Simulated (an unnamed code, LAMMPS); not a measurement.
# How settings change the result for free surface of aqueous Ca2+ and SO4 2-, 6.5 mol of salt per kg of water at 360 K (189 atoms), part 2 of 3

One fixed geometry of free surface of aqueous Ca2+ and SO4 2-, 6.5 mol of salt per kg of water at 360 K (189 atoms) is solved on a ladder of settings. A setting counts as converged where the r.m.s. difference of forces stays under 1 % of the r.m.s. force.

unnamed code; Kohn-Sham DFT, PBE+D4, PAW (set soft_2), plane waves.

The cell: 75 O, 6 S, 102 H and 6 Ca. The network of contacts between molecules at the start is that of the classical potential that made the cell. The concentration wasn't checked against solubility and may exceed it. Beside vacuum, support functions can miss their usual error bounds without a warning. Only the Γ point is sampled in the main run, in a cell whose shortest periodic width is 11 Å.

So far. Step 4 (Functional r2SCAN+D4 (500 eV)): Forces differ from the reference by 276 meV/Å r.m.s., 28 % of their size; the gap by +0.84 eV. It took 23 s and 9 cycles; the reference's time can't be set against it, since the two runs asked for unlike analyses. Step 5 (K-mesh 2×2×1): Forces differ from the reference by 2.7 meV/Å r.m.s., 0.28 % of their size, well within a tolerance of 1 %; the energy by -0.28 meV/atom.

**6. Functional PBEsol+D4**

PBEsol restores the gradient expansion of exchange for slowly varying densities and usually gives shorter bonds in solids than PBE. Besides, the parameters of the dispersion term change with the functional.

This step: Kohn-Sham DFT, PBEsol+D4, PAW (set soft_2), plane waves (unnamed code).

input.yaml reads:

```yaml
crystal:
  lattice:
    - [10.6686, 0.0, 0.0]
    - [0.0, 10.6686, 0.0]
    - [0.0, 0.0, 25.7091]
  atoms:
    [... the 189 atom lines of step 3 ...]
kpoints:
  mp_grid: { grid: [1, 1, 1] }
hamiltonian:
  xc: pbesol
  dispersion: d4
scf:
  occupations: { method: fixed }
output:
  forces: true
  populations: true
  dos:
    method: { smearing: { sigma: 0.15 } }
    de: 0.1
    projected: { site_lists: { Ca: [Ca], H: [H], O: [O], S: [S] } }
  eigenvalues: true
```

Command:

```bash
dft run input.yaml --threads 8 --pin off --max-ram 15872MiB --backend cpu --events-out ev --progress --plain --runs-dir out
```

Numbers of over 12 decimals in the logs are rounded to 6 here.

Output:

```text
[...]
Crystal: 189 atoms, lattice volume = 2926.185 Å³
Basis set: ecut = 420 eV, 57201 PW (Γ), exchange–correlation on 144×144×360 points (8 copies of the dense FFT grid, shifted against one another)
Bands: 513, of which v1, the nominal top of the filled ones, is band 324 counted from 1 (323 counted from 0)
Symmetry: 1 space group operations
[...]
k-points: 1
[...]
SCF iter   1: F=—  HF=-59772.458388 eV  |F-HF|=—  |Δ(HF+E_count)|=         —  Δρ=6.18e-3  dr2=9.42e-1  ethr=1.77e-3  ⟨swp⟩=4.0  Hψ=1981  notcnv=0  defer=186
[...]
SCF iter   8: F=—  HF=-59772.137590 eV  |F-HF|=—  |Δ(HF+E_count)|=   1.42e-6  Δρ=4.21e-6  dr2=3.59e-7  ethr=4.68e-10  ⟨swp⟩=3.0  Hψ=648  notcnv=0  defer=185
SCF iter   9: F=-59772.137591 eV  HF=-59772.137591 eV  |F-HF|=2.07e-8  |Δ(HF+E_count)|=   2.57e-7  Δρ=1.23e-6  dr2=3.35e-8  ethr=1.54e-11  ⟨swp⟩=22.0  Hψ=4553  notcnv=0
SCF 1 converged in 9 iterations: F = -59772.137591 eV  dr2 = 3.35e-8
[...]
SCF converged after 9 iterations
Free energy (F): -59772.137591 eV
[...]
Internal energy: -59772.137591 eV  (E = F + TS)
E sigma→0 (E₀):  -59772.137591 eV
Fermi energy:    -2.343853 eV
[...]
Σ components = -59772.137591   (vs F -59772.137591, Δ=0.00e0)
--- Forces (eV/Å), atoms counted from 1 ---
  atom   1  O     -3.66210647     4.24276846    -1.40150820
  atom   2  S      2.44562251     0.54242793    -0.93747570
  atom   3  O      2.19423914     0.86115440     2.68857577
  atom   4  O      0.74931599    -1.96833838    -2.52514494
[...]
atom 189  Ca     0.01573716    -1.15526740    -0.15039965
  max |Σ_I F_I| component: 4.28e-4 eV/Å
--- Band table (eV) ---
[...]
--- Löwdin populations: 189 sites ---
  site symbol       q [e]
     0      O      6.8563
     1      S      3.3939
     2      O      6.8817
[...]
188     Ca      8.2693
  spilling = 0.013886 (of n_electrons = 648.000000)
```

Elapsed: 12 s, on 8 threads of AMD EPYC 9R45, shared host; peak memory 4.1 GiB; 92 s of CPU time.

Forces differ from the reference by 108 meV/Å r.m.s., 11 % of their size; the gap by +0.079 eV.

**7. Support functions low**

The cell is solved in localised support functions.

This step: Kohn-Sham DFT, PBE+D4, PAW (set soft_2), localised support functions (low) (unnamed code).

input.yaml: that of step 6 with these lines changed.

```diff
@@ -10,3 +10,3 @@
 hamiltonian:
-  xc: pbesol
+  xc: pbe
   dispersion: d4
@@ -14,2 +14,5 @@
   occupations: { method: fixed }
+  eigensolver: { kind: { support_functions: { accuracy: low } } }
+  mixing: { beta: 0.2 }
+  max_iter: 150
 output:
```

Output:

```text
Warning: scf.eigensolver.kind.support_functions: disabling space-group detection — the functions' gradient is summed over unrotated k-points, so no spatial operation reduces the k-mesh or symmetrises the density; time reversal is kept, so that k and −k are solved as one point where they differ and the mesh holds both, and exact exchange and, on two spinor components, a DFT+U term hold to it where the run has them: [...]
settings of this run that can trade accuracy for cost: scf.eigensolver.kind.support_functions; scf.eigensolver.kind.support_functions.accuracy: low [...]
[...]
Crystal: 189 atoms, lattice volume = 2926.185 Å³
Basis set: ecut = 420 eV, 57201 PW (Γ), exchange–correlation on 150×150×360 points (8 copies of the dense FFT grid, shifted against one another)
Bands: 389, of which v1, the nominal top of the filled ones, is band 324 counted from 1 (323 counted from 0)
Symmetry: 1 space group operations
k-points: 1
[...]
SCF iter   1: F=—  HF=-60543.684363 eV  |F-HF|=—  |Δ(HF+E_count)|=         —  Δρ=1.02e-1  dr2=2.79e2  ethr=1.00e-1
[...]
SCF iter  12: F=—  HF=-60531.236272 eV  |F-HF|=—  |Δ(HF+E_count)|=   3.16e-3  Δρ=5.32e-5  dr2=7.25e-5  ethr=2.75e-8  κ⁻¹=1.5e-6(r=7)
SCF iter  13: F=-60531.238736 eV  HF=-60531.238732 eV  |F-HF|=4.39e-6  |Δ(HF+E_count)|=   2.46e-3  Δρ=2.49e-5  dr2=1.58e-5  ethr=1.12e-8
SCF 1 converged in 13 iterations: F = -60531.264670 eV  dr2 = 1.58e-5
[...]
output.dos: on the support functions the solved levels are converged up to 7.043 eV from the Fermi level, so that the curves end at 6.229 eV, below the run's highest bands: a larger scf.n_extra_bands or scf.max_iter (beside forces or a stress its default or more) can extend them
SCF converged after 13 iterations
Stability not checked: this state was not tested for a lower state beside it, because the mixer in use, unlike msr1, does not test its closes by its own steps (another_mixer; see scf.mixing.algorithm and scf.lower_state_search)
Free energy (F): -60531.264670 eV
[...]
Internal energy: -60531.264670 eV  (E = F + TS)
E sigma→0 (E₀):  -60531.264670 eV
Fermi energy:    -2.318410 eV
[...]
Σ components = -60531.264670   (vs F -60531.264670, Δ=0.00e0)
--- Forces (eV/Å), atoms counted from 1 ---
  atom   1  O     -3.82959111     4.46601736    -1.43290100
  atom   2  S      2.41970522     0.50128813    -0.91915569
  atom   3  O      2.36756426     0.96973395     2.83753509
  atom   4  O      0.85199208    -2.04099922    -2.71713274
[...]
atom 189  Ca    -0.01930612    -1.10487145    -0.14630256
  max |Σ_I F_I| component: 8.52e-3 eV/Å
--- Band table (eV) ---
[...]
--- Löwdin populations: 189 sites ---
  site symbol       q [e]
     0      O      6.8654
     1      S      3.3778
     2      O      6.8907
[...]
188     Ca      8.2626
  spilling = 0.013847 (of n_electrons = 648.000000)
[...]
```

Run time: 40 s. Hardware: 8 threads; peak memory 5.6 GiB.

The program notes that the band table was not solved further than the SCF left it and it switched symmetry off.

Keys that differ from the reference: support_functions.accuracy = "low", scf.max_iter = 150 and scf.mixing.beta = 0.2.

Forces differ from the reference by 11 meV/Å r.m.s., 1.2 % of their size, over a tolerance of 1 %; the energy by -5.8 meV/atom. It took 40 s and 13 cycles; the reference's time can't be set against it, since the two runs asked for unlike analyses.

**8. A run with a doubtful setting**

A doubtful change is made on purpose, to see how the program answers.

This step: Kohn-Sham DFT, PBE+D4, PAW (set soft_2), localised support functions (low), truncated density matrix (unnamed code).

input.yaml, the sections that differ from step 7:

```yaml
scf:
  occupations: { method: fixed }
  eigensolver:
    kind:
      support_functions: { accuracy: low, density_matrix: { truncated: {} } }
  mixing: { beta: 0.2 }
  max_iter: 75
output:
  forces: true
  eigenvalues: true
  populations: true
# crystal, kpoints, hamiltonian: as in step 7
```

Output:

```text
Error: 2 input errors — fix all and re-run
  1. scf.eigensolver.kind.support_functions.density_matrix.truncated with output.eigenvalues: true / output.band_residual_tolerance — output.eigenvalues: true solves for levels over bands that are not computed with a truncated density matrix; leave output.eigenvalues out, or use density_matrix: full
  2. scf.eigensolver.kind.support_functions.density_matrix.truncated with output.populations / output.dos.projected / output.hubbard — populations and occupation matrices are of bands that are not computed with a truncated density matrix; use density_matrix: full
```

Wall time 0.02 s (8 threads); peak memory 0.044 GiB.

The run ended with an error.

The program's message: “Error: 2 input errors — fix all and re-run”

The fault in the input: levels asked of a truncated density matrix (support_functions.accuracy = "low", support_functions.density_matrix.truncated = {} and scf.mixing.beta = 0.2). The fix is to ask for no levels or populations, or keep the full density matrix.

**9. Other settings**

Changed here: scf.convergence.dr2_threshold = 1e-11 and scf.mixing.preconditioner = "kerker".

This step: Kohn-Sham DFT, PBE+D4, PAW (set soft_2), plane waves (unnamed code).

input.yaml, the sections that differ from step 8:

```yaml
scf:
  occupations: { method: fixed }
  mixing: { preconditioner: kerker }
  convergence: { dr2_threshold: 1.0e-11 }
output:
  forces: true
  populations: true
  dos:
    method: { smearing: { sigma: 0.15 } }
    de: 0.1
    projected: { site_lists: { Ca: [Ca], H: [H], O: [O], S: [S] } }
  eigenvalues: true
# crystal, kpoints, hamiltonian: as in step 8
```

Output:

```text
[...]
Crystal: 189 atoms, lattice volume = 2926.185 Å³
Basis set: ecut = 420 eV, 57201 PW (Γ), exchange–correlation on 144×144×360 points (8 copies of the dense FFT grid, shifted against one another)
Bands: 513, of which v1, the nominal top of the filled ones, is band 324 counted from 1 (323 counted from 0)
Symmetry: 1 space group operations
[...]
k-points: 1
[...]
SCF iter   1: F=—  HF=-60530.355747 eV  |F-HF|=—  |Δ(HF+E_count)|=         —  Δρ=2.66e-3  dr2=3.10e-1  ethr=1.77e-3  ⟨swp⟩=4.0  Hψ=1981  notcnv=0  defer=186
SCF iter   2: F=—  HF=-60530.226903 eV  |F-HF|=—  |Δ(HF+E_count)|=   1.29e-1  Δρ=1.32e-3  dr2=1.69e-1  ethr=4.78e-5  ⟨swp⟩=2.0  Hψ=764  notcnv=0  defer=187
[...]
SCF iter  66: F=—  HF=-60530.172995 eV  |F-HF|=—  |Δ(HF+E_count)|=  3.78e-10  Δρ=1.51e-8  dr2=1.53e-11  ethr=1.00e-12  ⟨swp⟩=1.0  Hψ=329  notcnv=0  defer=187
SCF iter  67: F=-60530.172995 eV  HF=-60530.172995 eV  |F-HF|=3.35e-10  |Δ(HF+E_count)|=  5.46e-10  Δρ=7.70e-9  dr2=6.74e-12  ethr=1.00e-12  ⟨swp⟩=23.0  Hψ=5036  notcnv=0
SCF 1 converged in 67 iterations: F = -60530.172995 eV  dr2 = 6.74e-12
[...]
SCF converged after 67 iterations
Free energy (F): -60530.172995 eV
[...]
Internal energy: -60530.172995 eV  (E = F + TS)
E sigma→0 (E₀):  -60530.172995 eV
Fermi energy:    -2.318034 eV
[...]
Σ components = -60530.172995   (vs F -60530.172995, Δ=0.00e0)
--- Forces (eV/Å), atoms counted from 1 ---
  atom   1  O     -3.83394126     4.47130764    -1.43498678
  atom   2  S      2.42442585     0.49837188    -0.92069727
  atom   3  O      2.36940337     0.97055823     2.84016500
  atom   4  O      0.85020608    -2.04222973    -2.71718857
[...]
atom 189  Ca    -0.02073170    -1.10383998    -0.14543292
  max |Σ_I F_I| component: 1.10e-5 eV/Å
--- Band table (eV) ---
[...]
--- Löwdin populations: 189 sites ---
  site symbol       q [e]
     0      O      6.8658
     1      S      3.3773
     2      O      6.8911
[...]
188     Ca      8.2625
  spilling = 0.013820 (of n_electrons = 648.000000)
```

It took 38 s on 8 threads; peak memory 4.1 GiB; 4.7 min of CPU time.

Forces differ from the reference by 0.006 meV/Å r.m.s., 6.0e-4 % of their size, well within a tolerance of 1 %. It took 38 s and 67 cycles; the reference's time can't be set against it, since the two runs asked for unlike analyses.

**10. Cost against change**

Differences are against the plane-wave reference (Kohn-Sham DFT, PBE+D4, PAW (set soft_2), plane waves), whose r.m.s. force component is 0.983 eV/Å. Energies are set beside the reference only for runs with its functional, potentials and electron count. Times are for 8 threads of AMD EPYC 9R45, shared host. The reference's time includes grids, which some other runs skip.

```tsv
run	Δ force, r.m.s. (meV/Å)	share of r.m.s. force (%)	Δ energy (meV/atom)	Δ gap (eV)	cycles	time	host memory (GiB)
reference	-	-	-	-	9	14 s	4.1
functional r2SCAN+D4 (500 eV)	276	28.1	-	0.841	9	23 s	8.3
k-mesh 2×2×1	2.71	0.276	-0.283	0.0019	9	50 s	12
functional PBEsol+D4	108	11.0	-	0.0793	9	12 s	4.1
support functions low	11.4	1.16	-5.78	6.0e-4	13	40 s	5.6
scf.convergence.dr2_threshold = 1e-11 and scf.mixing.preconditioner = "kerker"	0.006	6.0e-4	0	0	67	38 s	4.1
```

**11. The reference in detail**

With the settings judged, the reference run is read for its physics.

Neighbours are counted within 1.21 Å (H-O), 3.18 Å (O-Ca), 1.88 Å (O-S).

Length of the force by element and coordination:

```tsv
element	coordination	atoms	mean length of the force (eV/Å)	spread	least	most
Ca	all	6	0.851	0.275	0.300	1.11
Ca	6	2	0.919	0.194	0.725	1.11
Ca	7	2	0.678	0.377	0.300	1.06
Ca	8	2	0.955	0.0219	0.933	0.977
H	all	102	1.07	0.282	0.322	1.59
O	all	75	1.66	1.54	0.161	6.06
O	1	13	3.54	1.35	0.961	5.77
O	2	32	1.51	1.40	0.183	6.06
O	3	29	1.02	1.05	0.161	5.57
O	4	1	0.803	0	0.803	0.803
S	all	6	2.12	0.986	0.524	3.35
```

Löwdin charges by element and coordination (they lack the spilled electrons, 0.047 e an atom on average):

```tsv
element	coordination	atoms	mean charge (e)	spread	least	most
Ca	all	6	1.74	0.0061	1.73	1.74
Ca	6	2	1.74	0.0029	1.74	1.74
Ca	7	2	1.74	0.0059	1.73	1.74
Ca	8	2	1.73	0.0042	1.73	1.73
H	all	102	0.389	0.0142	0.363	0.433
O	all	75	-0.755	0.0587	-0.926	-0.658
O	1	13	-0.779	0.0214	-0.806	-0.721
O	2	32	-0.739	0.0692	-0.891	-0.658
O	3	29	-0.762	0.0532	-0.926	-0.702
O	4	1	-0.771	0	-0.771	-0.771
S	all	6	2.58	0.0311	2.53	2.62
```

Density of states as counts of states in windows of 1 eV (from the Fermi level), total and the larger projections:

```tsv
from (eV)	to (eV)	total	O p	H s	O s
-18	-17	10.2	0.3	2.2	7.4
-17	-10	0.0	0.0	0.0	0.0
-10	-9	5.7	2.8	0.7	1.6
-9	-8	12.0	6.7	2.1	2.2
-8	-7	54.4	36.5	13.8	1.8
-7	-6	56.8	38.4	11.2	3.6
-6	-5	21.2	14.4	2.5	2.3
-5	-4	25.1	20.6	1.7	1.9
-4	-3	74.8	63.8	3.5	4.7
-3	-2	59.9	54.5	1.1	2.2
-2	-1	68.3	66.4	0.4	0.6
-1	0	71.3	70.2	0.2	0.1
0	1	0.6	0.6	0.0	0.0
1	3	0.0	0.0	0.0	0.0
3	4	0.2	0.0	0.1	0.0
4	5	5.8	0.3	2.8	1.0
```

The curve was stored every 0.100 eV, coarse against its broadening of 0.08 eV, so these counts are rough.

With fixed occupations the program's Fermi level is the highest filled level; weight inside the gap is the broadening of levels at its edges.

Between -26 and -18 eV lie 176 more states.

The levels nearest the highest filled one (over half full), pooled over k-points and spins:

```tsv
level less the highest filled one (eV)	occupation
-0.319	2
-0.278	2
-0.192	2
-0.158	2
-0.140	2
0	2
4.10	0
4.56	0
4.92	0
5.22	0
5.39	0
5.70	0
```

Planar average of the electrostatic potential energy along the normal, with the Fermi level as zero, after a running mean with a triangular window 4 Å wide at its base:

```tsv
height (Å)	potential energy (eV)
0.0	6.31
0.7	6.41
1.4	6.51
2.1	6.58
2.9	6.39
3.7	5.52
4.4	4.36
5.1	3.32
5.9	2.70
6.6	2.22
7.3	1.70
8.0	0.92
8.7	0.37
9.4	0.00
10.3	0.06
11.0	0.33
11.7	0.80
12.4	1.16
13.1	1.18
13.9	1.13
14.6	1.14
15.3	1.00
16.1	0.61
16.9	0.51
17.6	1.17
18.3	2.04
19.0	2.89
19.7	3.54
20.4	4.25
21.1	4.91
21.9	5.38
22.7	5.74
23.4	5.94
24.1	6.08
24.9	6.19
25.6	6.29
```

Electrostatic potential energy in the cb plane at fractional x = 0.182, with atoms of S and O and H and Ca within 0.2 Å of it. With pseudopotentials it is smooth inside the atoms' cores, unlike the true potential.

Ten even steps from '0' (-32 eV) to '9' (5 eV), each cell a mean:
```
77889999840039999999987522478999999999999999
89999999973379999987898755688999999999999999
99999999999999998657899888889999999999999999
99999999999999998647999998899999999999999999
99999999999999999888999950059999999999999999
99999889999999999999999820039999999999999999
99999526999999999999999851269999999999999999
99998405999999999999999877899999999999999999
99999888999999999999999989999999999999999999
99999999999999999999989999999999999999999999
99999999999999877877768999999999999999999999
99998899999999300321257999999999999999999999
99951179999998100000027999999999999999999999
89810038999999633100027999999999999999999999
78851114899988988621258999999999999999999999
47898745899988999876789999999999999999999999
16899988999999999998899989999999999999999999
37899999999999999999999888999999999999999999
68999999999976899999999989999999999999999999
88999999999963789999999989999999999999999999
77899999999988889999999999999999999999999999
11689999999999999999999888889999999999999999
10589999899999999999998766788999999999999999
44689998862279999999987532578999999999999999
```
Columns run along c (16.0 Å, from fractional 0.36 to 0.99 of the cell; values clipped at the 3rd and 97th percentile), rows up along b (10.7 Å). Atoms in or near the plane, at fractional coordinates: S at (0.63, 0.45), O at (0.58, 0.48), O at (0.72, 0.77), H at (0.44, 0.69), O at (0.42, 0.43).

[end of part 2 of 3]

[Logs are printed without paths, hosts, clocks, repeated set-up lines and the standing remarks that a program may print on its own settings, such as how far it seeks lower states.]

[Hosts, paths, dates, database ids (printed as entryN), source tags and the programs' standing remarks are cut or masked in the printed files.]
